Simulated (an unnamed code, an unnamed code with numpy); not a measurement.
# Band extrema and thermoelectric coefficients of InP, part 2 of 2

How do electrons and holes move in InP? Find the band edges, their curvature and the transport coefficients against doping.

unnamed code; DFT r2SCAN, scalar-relativistic, plane waves, PAW; PAW set soft_1.

So far, gap on the ground-state mesh (eV): step 2 (a first look on a coarse mesh) 1.14; step 3 (relaxing cell and atoms, k-mesh 8×8×8, smearing width 0.02 eV) 1.02. The relaxed cell has a = 5.908 Å (conventional setting).

## 5. Bands over the whole zone

A mesh of 18×18×18 points at fixed density shows where the extrema lie and feeds the interpolation.

Contents of input.yaml:

```yaml
crystal:
  lattice:
    - [0.0, 2.9538435848, 2.9538435848]
    - [2.9538435848, 0.0, 2.9538435848]
    - [2.9538435848, 2.9538435848, 0.0]
  atoms:
    - { symbol: P, position: [0.0, 0.0, 0.0] }
    - { symbol: In, position: [0.25, 0.25, 0.25] }
kpoints:
  mp_grid: { grid: [8, 8, 8] }
  band_path:
    path:
      - [[0.0, 0.0, 0.0], [-0.5, -0.5, 0.0], [-0.375, -0.375, 0.25]]
      - [[-0.375, 0.0, 0.375], [0.0, 0.0, 0.0], [0.0, 0.0, 0.5], [-0.5, -0.25, 0.25], [-0.5, -0.5, 0.0]]
    npoints: 8
hamiltonian:
  xc: r2scan
  pseudopotentials: { kind: paw, paw: { folder: soft_1 } }
scf:
  occupations: { method: gaussian, width: 0.01 }
  n_extra_bands: 8
output:
  eigenvalues: true
  boltztrap: { nscf_kmesh: [18, 18, 18] }
checkpoint:
  read: start.run
  write: ck
  compress: false
  write_wavefunctions: false
  write_every: 100000
```

Command:

```bash
$ dft run input.yaml --threads 4 --pin off --max-ram 9216MiB --backend cpu --events-out ev --progress --plain --runs-dir out
```

Numbers of over 12 decimals in the logs are rounded to 6 here.

The log of the run:

```text
[...]
Crystal: 2 atoms, lattice volume = 51.546 Å³
Basis set: ecut = 500 eV, 1363 PW (Γ), exchange–correlation on 128×128×128 points (64 copies of the dense FFT grid, shifted against one another)
Bands: 17, of which v1, the nominal top of the filled ones, is band 9 counted from 1 (8 counted from 0)
Symmetry: 24 space group operations
[...]
k-points: 29 of 512 (time reversal used)
[...]
Stability of the state it starts from, as read at its close in the unpolarized treatment: not read negative (Ritz values of 1 − χ₀K, real part plus size of imaginary part, from 0.89 to 1.4, by its mixing steps under the symmetry group of the SCF that read it)
[...]
SCF iter   3: F=-6371.800515 eV  HF=-6371.800515 eV  |F-HF|=1.86e-9  |Δ(HF+E_count)|=   3.06e-9  Δρ=2.53e-6  dr2=2.47e-9  dr2_τ=1.45e-10  ethr=5.35e-11  ⟨swp⟩=1.0  Hψ=1279  notcnv=0
SCF 1 converged in 3 iterations: F = -6371.800515 eV  dr2 = 2.47e-9
[...]
NSCF: frozen V_eff on 50 k-points
[...]
SCF converged after 3 iterations
Free energy (F): -6371.800515 eV
[...]
Internal energy: -6371.800515 eV  (E = F + TS)
E sigma→0 (E₀):  -6371.800515 eV
Fermi energy:    7.063447 eV
[...]
--- Band table (eV; the first three rows and the last of 29) ---
  k-point 0: bands = [... 5 lower, -5.2816, 6.5525, 6.5525, 6.5525, 7.5743, 10.9771, 10.9771, 10.9771, ... 4 higher]
  k-point 1: bands = [... 5 lower, -5.1007, 5.0545, 6.3685, 6.3685, 8.4851, 11.1256, 11.2566, 11.2566, ... 4 higher]
  k-point 2: bands = [... 5 lower, -4.5977, 3.1134, 5.9975, 5.9975, 8.6483, 11.6835, 11.6835, 12.2290, ... 4 higher]
  k-point 28: bands = [... 5 lower, -2.8361, 0.9390, 3.5924, 3.6573, 11.1221, 11.2363, 12.5240, 13.1259, ... 4 higher]
```

Elapsed: 12 s, on 4 threads of AMD EPYC (Zen 3), shared host; peak memory 0.48 GiB.

Electronic bands along the path, in eV, zero at the Fermi level of the run; v1 is the highest filled band, c1 the lowest empty one:

| point | v3 | v2 | v1 | c1 | c2 | c3 | c4 |
| --- | --- | --- | --- | --- | --- | --- | --- |
| Γ | -0.51 | -0.51 | -0.51 | 0.51 | 3.91 | 3.91 | 3.91 |
| halfway | -3.84 | -1.92 | -1.92 | 2.27 | 2.92 | 6.26 | 6.26 |
| X | -6.28 | -2.84 | -2.84 | 1.53 | 2.02 | 9.21 | 9.61 |
| halfway | -6.24 | -3.26 | -2.74 | 1.81 | 2.64 | 8.35 | 8.67 |
| U | -6.13 | -3.81 | -2.46 | 2.13 | 4.18 | 7.42 | 7.44 |
| jump to K | -6.13 | -3.81 | -2.46 | 2.13 | 4.18 | 7.42 | 7.44 |
| halfway | -4.32 | -2.50 | -1.08 | 2.62 | 4.51 | 4.83 | 5.05 |
| Γ | -0.51 | -0.51 | -0.51 | 0.51 | 3.91 | 3.91 | 3.91 |
| halfway | -3.95 | -1.07 | -1.07 | 1.58 | 4.62 | 4.62 | 5.17 |
| L | -6.26 | -1.48 | -1.48 | 1.28 | 4.63 | 4.63 | 6.98 |
| halfway | -6.07 | -3.19 | -2.14 | 2.95 | 3.99 | 5.73 | 7.11 |
| W | -6.12 | -3.47 | -3.41 | 4.06 | 4.17 | 5.46 | 6.06 |
| halfway | -6.21 | -3.17 | -3.15 | 2.46 | 2.87 | 7.58 | 7.66 |
| X | -6.28 | -2.84 | -2.84 | 1.53 | 2.02 | 9.21 | 9.61 |

The electronic bands as a text plot (rows in eV, shown from -6.3 to 3.9 only):

```
    3.7 |++              +         +++++                ++ ++
    3.3 |  ++                                          +    +
    2.9 |    +++++      +   ++++                      +      +
    2.4 |    +++  +    +   +    +++                  +       +++
    2.0 |  ++   ++ ++++++++                         +         + +
    1.6 |         +++++            ++    +++++++  ++           ++
    1.2 | +                          +          ++
    0.7 |                               +
    0.3 |+                            ++
   -0.1 |
   -0.5 |**                        ********
   -1.0 | ***                   *****   *  **
   -1.4 |    *                **     *       *******
   -1.8 |  ** **            **   **      **       ****
   -2.2 |       **        **       **               * *
   -2.7 |         ********      *                    * **       *
   -3.1 |    *        **      **           *          *  *   ***
   -3.5 |               **  **   **                    ******
   -3.9 |     **          **                *
   -4.4 |                       *
   -4.8 |       **                           **
   -5.2 |                     **
   -5.6 |         *         **                 *
   -6.1 |          *********                    *****************
         Γ           X  U|K            Γ         L        W     X
```

The path shows a direct gap of 1.02 eV (valence top at Γ, conduction bottom at Γ).

## 6. Effective masses

Central differences along 13 directions give the curvature at each extremum. Two step lengths are used, which the caption names.

input.yaml, the sections that differ from step 5:

```yaml
kpoints:
  mp_grid: { grid: [8, 8, 8] }
output:
  eigenvalues: true
  eigenstates:
    kpoints:
      - [0.0, 0.0, 0.0]
      - [0.0, 0.00376095, 0.00376095]
      - [0.00376095, 0.0, 0.00376095]
      - [0.00376095, 0.00376095, 0.0]
      - [0.002659394, 0.002659394, 0.005318787]
      - [-0.002659394, 0.002659394, 0.0]
      - [0.002659394, 0.005318787, 0.002659394]
      - [-0.002659394, 0.0, 0.002659394]
      [... 151 more points cut here ...]
# crystal, hamiltonian, scf, checkpoint: as in step 5
```

The log of the run:

```text
[...]
Crystal: 2 atoms, lattice volume = 51.546 Å³
Basis set: ecut = 500 eV, 1363 PW (Γ), exchange–correlation on 128×128×128 points (64 copies of the dense FFT grid, shifted against one another)
Bands: 17, of which v1, the nominal top of the filled ones, is band 9 counted from 1 (8 counted from 0)
Symmetry: 24 space group operations
[...]
k-points: 29 of 512 (time reversal used)
[...]
SCF iter   3: F=-6371.800515 eV  HF=-6371.800515 eV  |F-HF|=1.86e-9  |Δ(HF+E_count)|=   3.06e-9  Δρ=2.53e-6  dr2=2.47e-9  dr2_τ=1.45e-10  ethr=5.35e-11  ⟨swp⟩=1.0  Hψ=1279  notcnv=0
SCF 1 converged in 3 iterations: F = -6371.800515 eV  dr2 = 2.47e-9
[...]
SCF converged after 3 iterations
Free energy (F): -6371.800515 eV
[...]
Internal energy: -6371.800515 eV  (E = F + TS)
E sigma→0 (E₀):  -6371.800515 eV
Fermi energy:    7.063447 eV
[...]
--- Band table (eV; the first three rows and the last of 29) ---
  k-point 0: bands = [... 5 lower, -5.2816, 6.5525, 6.5525, 6.5525, 7.5743, 10.9771, 10.9771, 10.9771, ... 4 higher]
  k-point 1: bands = [... 5 lower, -5.1007, 5.0545, 6.3685, 6.3685, 8.4851, 11.1256, 11.2566, 11.2566, ... 4 higher]
  k-point 2: bands = [... 5 lower, -4.5977, 3.1134, 5.9975, 5.9975, 8.6483, 11.6835, 11.6835, 12.2290, ... 4 higher]
  k-point 28: bands = [... 5 lower, -2.8361, 0.9390, 3.5924, 3.6573, 11.1221, 11.2363, 12.5240, 13.1259, ... 4 higher]
```

The job ended after 9.3 s (4 threads; peak memory 0.47 GiB; 34 s of CPU time).

This step gave:

```yaml
gap: 1.022 eV
least_direct_gap_at_the_extrema: 1.022 eV
```

Principal masses from central differences at 0.008 and 0.03 1/Å; none where several bands meet, where no mass tensor could be fitted or where the gap at the point is too small for a parabola. Band extrema:

| band | point | k1 | k2 | k3 | valleys in the zone | degeneracy | E - E_VBM (eV) | direct gap there (eV) | m1 (m_e) | m2 (m_e) | m3 (m_e) | DOS mass of one valley (m_e) | conductivity mass (m_e) | non-parabolicity (1/eV) |
| --- | --- | --- | --- | --- | --- | --- | --- | --- | --- | --- | --- | --- | --- | --- |
| conduction | Γ | 0 | 0 | 0 | 1 | 1 | 1.022 | 1.022 | 0.0727 | 0.0727 | 0.0727 | 0.0727 | 0.0727 | 1.1 |
| conduction | L | 0 | 0 | -0.5 | 4 | 1 | 1.794 | 2.767 | 0.145 | 0.145 | 2.06 | 0.351 | 0.21 | - |
| valence | Γ | 0 | 0 | 0 | 1 | 3 | 0 | 1.022 | - | - | - | - | - | - |

Cartesian directions of the cell. Directional masses, by row:

| band | point | branch from the edge | offset from the edge (eV) | m along 100 (m_e) | m along 010 (m_e) | m along 001 (m_e) | m along 110 (m_e) | m along 101 (m_e) | m along 011 (m_e) | m along 111 (m_e) |
| --- | --- | --- | --- | --- | --- | --- | --- | --- | --- | --- |
| conduction | Γ | 1 | 0 | 0.0727 | 0.0727 | 0.0727 | 0.0727 | 0.0727 | 0.0727 | 0.0728 |
| conduction | L | 1 | 0 | 0.21 | 0.21 | 0.21 | 0.381 | 0.145 | 0.145 | 0.161 |
| valence | Γ | 1 | 0 | 0.438 | 0.438 | 0.438 | 2.56 | 2.56 | 2.56 | 0.98 |
| valence | Γ | 2 | 0 | 0.438 | 0.438 | 0.438 | 0.438 | 0.438 | 0.438 | 0.98 |
| valence | Γ | 3 | 0 | 0.0723 | 0.0723 | 0.0723 | 0.0636 | 0.0636 | 0.0636 | 0.0612 |

Band alignment, in eV, zero at the valence-band maximum:

|  | energy (eV) |
| --- | --- |
| conduction Γ | 1.02 |
| conduction L | 1.79 |
| valence Γ | 0.00 |
| valence Γ | 0.00 |
| valence Γ | 0.00 |

The refined gap is 1.022 eV, within a few meV of the value on the ground-state mesh. The valence top is threefold here, which spin–orbit coupling would split.

## 7. Transport from the interpolated bands

Boltzmann transport with one relaxation time: doping only moves the chemical potential, and τ drops out of the Seebeck and Hall coefficients.

This step: DFT r2SCAN, scalar-relativistic, plane waves, PAW; PAW set soft_1 (unnamed code with numpy post-processing).

This step gave:

* hole density-of-states mass at 300 K: 1.36 m_e, all valleys
* electron density-of-states mass at 300 K: 0.0807 m_e, all valleys; rough where light
* gap used: 1.022 eV

Rigid bands, constant relaxation time; rows that the mesh does not resolve are left out; x, y and z agree. Transport, by row, the first 40 of 42 rows:

| T (K) | doping (cm^-3, + holes) | mu - E_VBM (eV) | S x (uV/K) | sigma/tau x (1/(Ω m s)) | kappa_e/tau x (W/(m K s)) | S² sigma/tau x (W/(m K² s)) | R_H, B along z (cm³/C) | Lorenz number (1e-8 V²/K²) | conductivity mass (m_e) | minority/majority carriers | mean S with tau ~ 1/DOS (uV/K) |
| --- | --- | --- | --- | --- | --- | --- | --- | --- | --- | --- | --- |
| 300 | -1.00e21 | 2.046 | -36.1 | 9.66e19 | 7.22e14 | 1.26e11 | -0.00498 | 2.49 | 0.292 | 1.70e-36 | 5.1 |
| 300 | -3.00e20 | 1.854 | -47.1 | 3.23e19 | 2.55e14 | 7.18e10 | -0.018 | 2.63 | 0.262 | 9.40e-33 | 32 |
| 300 | -1.00e20 | 1.619 | -17.3 | 1.42e19 | 1.04e14 | 4.22e9 | -0.0604 | 2.44 | 0.199 | 2.50e-28 | 3.8 |
| 300 | -3.00e19 | 1.358 | -31.8 | 6.24e18 | 4.48e13 | 6.29e9 | -0.207 | 2.39 | 0.136 | 2.10e-23 | -15.5 |
| 300 | 1.00e17 | 0.1548 | 755.4 | 5.72e15 | 3.27e10 | 3.27e9 | 73.7 | 1.9 | 0.492 | 1.60e-14 | 693.1 |
| 300 | 1.00e18 | 0.0951 | 557.1 | 5.73e16 | 3.27e11 | 1.78e10 | 7.36 | 1.9 | 0.492 | 1.60e-16 | 495.2 |
| 300 | 3.00e18 | 0.0663 | 462.9 | 1.72e17 | 9.81e11 | 3.69e10 | 2.45 | 1.9 | 0.491 | 1.70e-17 | 401.5 |
| 300 | 1.00e19 | 0.0337 | 360.4 | 5.77e17 | 3.27e12 | 7.49e10 | 0.727 | 1.89 | 0.489 | 1.40e-18 | 301.3 |
| 300 | 3.00e19 | 0.0014 | 268.9 | 1.75e18 | 9.85e12 | 1.27e11 | 0.236 | 1.87 | 0.482 | 1.40e-19 | 216.2 |
| 300 | 1.00e20 | -0.0423 | 172.7 | 6.01e18 | 3.37e13 | 1.79e11 | 0.0662 | 1.87 | 0.469 | 7.60e-21 | 137.1 |
| 300 | 3.00e20 | -0.104 | 93.1 | 1.82e19 | 1.12e14 | 1.58e11 | 0.0204 | 2.06 | 0.464 | 2.30e-22 | 69.3 |
| 300 | 1.00e21 | -0.2358 | 44 | 5.53e19 | 3.93e14 | 1.07e11 | 0.00564 | 2.37 | 0.509 | 4.30e-25 | 24.1 |
| 600 | -1.00e21 | 2.029 | -71.2 | 9.45e19 | 1.40e15 | 4.79e11 | -0.00498 | 2.47 | 0.298 | 1.10e-18 | 2.8 |
| 600 | -3.00e20 | 1.83 | -82.9 | 3.23e19 | 5.80e14 | 2.22e11 | -0.0181 | 3 | 0.262 | 1.80e-16 | 50.9 |
| 600 | -1.00e20 | 1.606 | -43.2 | 1.40e19 | 2.30e14 | 2.61e10 | -0.061 | 2.74 | 0.201 | 4.10e-14 | 11 |
| 600 | -3.00e19 | 1.346 | -62.2 | 6.05e18 | 8.32e13 | 2.34e10 | -0.21 | 2.29 | 0.14 | 2.10e-11 | -19.4 |
| 600 | -1.00e19 | 1.187 | -107.5 | 2.48e18 | 3.12e13 | 2.86e10 | -0.634 | 2.1 | 0.114 | 1.30e-9 | -50.7 |
| 600 | -1.00e18 | 1.001 | -268.4 | 2.87e17 | 3.19e12 | 2.07e10 | -6.33 | 1.85 | 0.0981 | 4.90e-7 | -212.7 |
| 600 | -1.00e17 | 0.8735 | -462 | 2.93e16 | 3.19e11 | 6.25e9 | -63.3 | 1.81 | 0.0963 | 5.70e-5 | -406.6 |
| 600 | 1.00e17 | 0.3686 | 836.4 | 5.88e15 | 6.61e10 | 4.11e9 | 63.9 | 1.87 | 0.479 | 5.80e-5 | 746.2 |
| 600 | 1.00e18 | 0.2494 | 638.7 | 5.88e16 | 6.14e11 | 2.40e10 | 6.4 | 1.74 | 0.48 | 5.80e-7 | 591.7 |
| 600 | 3.00e18 | 0.1923 | 544.1 | 1.76e17 | 1.84e12 | 5.22e10 | 2.13 | 1.74 | 0.48 | 6.40e-8 | 497.7 |
| 600 | 1.00e19 | 0.1292 | 440.6 | 5.88e17 | 6.16e12 | 1.14e11 | 0.638 | 1.75 | 0.479 | 5.70e-9 | 394.7 |
| 600 | 3.00e19 | 0.0697 | 346.6 | 1.76e18 | 1.86e13 | 2.12e11 | 0.211 | 1.76 | 0.479 | 6.00e-10 | 302.2 |
| 600 | 1.00e20 | -0.0016 | 245.4 | 5.89e18 | 6.36e13 | 3.55e11 | 0.0621 | 1.8 | 0.478 | 4.50e-11 | 204.5 |
| 600 | 3.00e20 | -0.0836 | 158.5 | 1.75e19 | 2.02e14 | 4.39e11 | 0.0199 | 1.93 | 0.483 | 3.10e-12 | 121.7 |
| 600 | 1.00e21 | -0.2261 | 85.1 | 5.47e19 | 7.22e14 | 3.96e11 | 0.00554 | 2.2 | 0.515 | 5.90e-14 | 52.7 |
| 900 | -3.00e20 | 1.792 | -115.2 | 3.20e19 | 9.38e14 | 4.24e11 | -0.0184 | 3.26 | 0.265 | 7.30e-11 | 48.8 |
| 900 | -1.00e20 | 1.574 | -81.2 | 1.38e19 | 4.07e14 | 9.08e10 | -0.0618 | 3.29 | 0.205 | 3.70e-9 | 10.9 |
| 900 | -3.00e19 | 1.324 | -96.5 | 5.75e18 | 1.25e14 | 5.36e10 | -0.214 | 2.41 | 0.147 | 3.10e-7 | -34 |
| 900 | -1.00e19 | 1.157 | -152.4 | 2.30e18 | 4.32e13 | 5.33e10 | -0.646 | 2.09 | 0.123 | 8.00e-6 | -84.2 |
| 900 | -3.00e18 | 1.026 | -237.8 | 7.52e17 | 1.32e13 | 4.25e10 | -2.15 | 1.95 | 0.112 | 1.40e-4 | -170.6 |
| 900 | -1.00e18 | 0.9283 | -325.8 | 2.58e17 | 4.58e12 | 2.74e10 | -6.44 | 1.97 | 0.109 | 0.0015 | -259.8 |
| 900 | -1.00e17 | 0.7543 | -468.8 | 3.07e16 | 2.27e12 | 6.75e9 | -53.2 | 8.22 | - | 0.13 | -443.9 |
| 900 | 1.00e17 | 0.593 | 304 | 1.03e16 | 5.44e12 | 9.54e8 | -38.6 | 58.5 | - | 0.13 | -589 |
| 900 | 1.00e18 | 0.4246 | 676.7 | 5.78e16 | 1.86e12 | 2.65e10 | 5.7 | 3.58 | 0.488 | 0.0016 | 152.5 |
| 900 | 3.00e18 | 0.3393 | 592.5 | 1.72e17 | 3.06e12 | 6.04e10 | 1.99 | 1.98 | 0.492 | 1.80e-4 | 471 |
| 900 | 1.00e19 | 0.2452 | 490.1 | 5.73e17 | 9.26e12 | 1.38e11 | 0.601 | 1.8 | 0.492 | 1.60e-5 | 436.4 |
| 900 | 3.00e19 | 0.1579 | 396.1 | 1.72e18 | 2.76e13 | 2.69e11 | 0.2 | 1.79 | 0.493 | 1.80e-6 | 348.8 |
| 900 | 1.00e20 | 0.0572 | 294.1 | 5.70e18 | 9.32e13 | 4.93e11 | 0.0593 | 1.82 | 0.494 | 1.40e-7 | 248.6 |

Mean of the diagonal. Seebeck coefficient against p-type doping:

| p-type doping (cm^-3) | 300 K (μV/K) | 600 K (μV/K) | 900 K (μV/K) |
| --- | --- | --- | --- |
| 1.0e17 | 755 | 836 | 304 |
| 1.0e18 | 557 | 639 | 677 |
| 3.0e18 | 463 | 544 | 592 |
| 1.0e19 | 360 | 441 | 490 |
| 3.0e19 | 269 | 347 | 396 |
| 1.0e20 | 173 | 245 | 294 |
| 3.0e20 | 93.1 | 158 | 205 |
| 1.0e21 | 44 | 85.1 | 121 |

Table of density of states by energy, zero at the valence-band maximum; read off at these points:

| energy (eV) | density of states (states/eV/cell) |
| --- | --- |
| -1.50 | 1.65 |
| -1.46 | 1.67 |
| -1.40 | 1.55 |
| -1.30 | 1.63 |
| -1.20 | 1.63 |
| -1.10 | 1.56 |
| -1.00 | 1.62 |
| -0.90 | 1.20 |
| -0.80 | 0.951 |
| -0.70 | 0.824 |
| -0.60 | 0.642 |
| -0.50 | 0.569 |
| -0.40 | 0.449 |
| -0.30 | 0.378 |
| -0.20 | 0.301 |
| -0.10 | 0.21 |
| 0.00 | 0.016 |
| 0.10 | 0 |
| 0.20 | 0 |
| 0.30 | 0 |
| 0.40 | 0 |
| 0.50 | 0 |
| 0.60 | 0 |
| 0.70 | 0 |
| 0.80 | 0 |
| 0.90 | 0 |
| 1.00 | 0 |
| 1.10 | 0.002 |
| 1.20 | 0.004 |
| 1.30 | 0.009 |
| 1.40 | 0.0120 |
| 1.50 | 0.013 |
| 1.60 | 0.022 |
| 1.70 | 0.0210 |
| 1.80 | 0.045 |
| 1.90 | 0.147 |
| 2.00 | 0.196 |
| 2.10 | 0.419 |
| 2.20 | 0.559 |
| 2.30 | 0.633 |
| 2.40 | 0.757 |
| 2.50 | 0.919 |

The hot, lightly doped rows show conduction by both carriers. Its onset is set by the gap, which a semilocal level does not get right.

Settings: bands on 18×18×18 points, 1247 star functions (5 a point), sums on 108×108×108; no shift of the gap.

The thermal density-of-states mass of electrons, 0.081 mₑ, agrees with 0.073 mₑ from the curvature and the valley count.

## 8. Summary of results

| Property | Result |
| --- | --- |
| gap | 1.022 eV, direct |
| valence-band maximum | Γ |
| conduction-band minimum | Γ |
| electron masses (mₑ) | 0.0727, 0.0727, 0.0727 |
| hole masses along [100], from the top branch down (mₑ) | 0.438, 0.438, 0.0723 |
| hole masses along [111], from the top branch down (mₑ) | 0.98, 0.98, 0.0612 |
| Seebeck coefficient at 300 K, p-type 1e19 cm⁻³ (x, y, z) | 360, 360, 360 µV/K |

In words: InP has a direct gap of 1.02 eV at this level, from Γ to Γ, with conductivity masses of 0.073 mₑ (from the curvature) for electrons and 0.49 mₑ (thermal average) for holes. The conduction valley is nearly isotropic. It turns non-parabolic quickly (1.1 per eV), so the mass rises with filling. The valence top is 3-fold degenerate, so holes have several branches whose masses depend on direction. Spin–orbit coupling, left out here, would split a branch off, which lowers the hole density of states and the p-type Seebeck coefficient. At 1e20 cm⁻³ and 300 K the power factor over τ is larger for holes, by a factor of 42; equal relaxation times are assumed, which favours heavy bands. At low doping and high temperature, carriers excited across this gap cut the Seebeck coefficient and raise the Lorenz number. In a two-band k·p picture mₑ/m* = 1 + E_P/E_g, which gives a Kane energy of 13 eV: the mass scales with the gap, so a level that opens the gap makes the electrons heavier. Between 1e17 and 1e18 cm⁻³ the Seebeck coefficient of holes falls by 198 µV/K, the (k/e) ln 10 = 198 µV/K a decade of a non-degenerate gas. The Lorenz number goes from 1.90 there (1.86 for one parabolic band at constant τ) to 2.37 at 1e21 cm⁻³, near the degenerate limit of 2.44, in 1e-8 V²/K². Semilocal functionals usually give gaps that are too small, and light masses that are too light along with them. Spin–orbit coupling is left out, which can shift and split bands of the heavier elements. The PAW files were made for PBE, whichever functional acts on the valence electrons.

[Launcher and loader lines and one remark on files are left out of these logs.]

[Logs are printed without paths, hosts, clocks, repeated set-up lines and the standing remarks that a program may print on its own settings, such as how far it seeks lower states.]

[Hosts, paths, dates, database ids (printed as entryN), source tags and the programs' standing remarks are cut or masked in the printed files.]
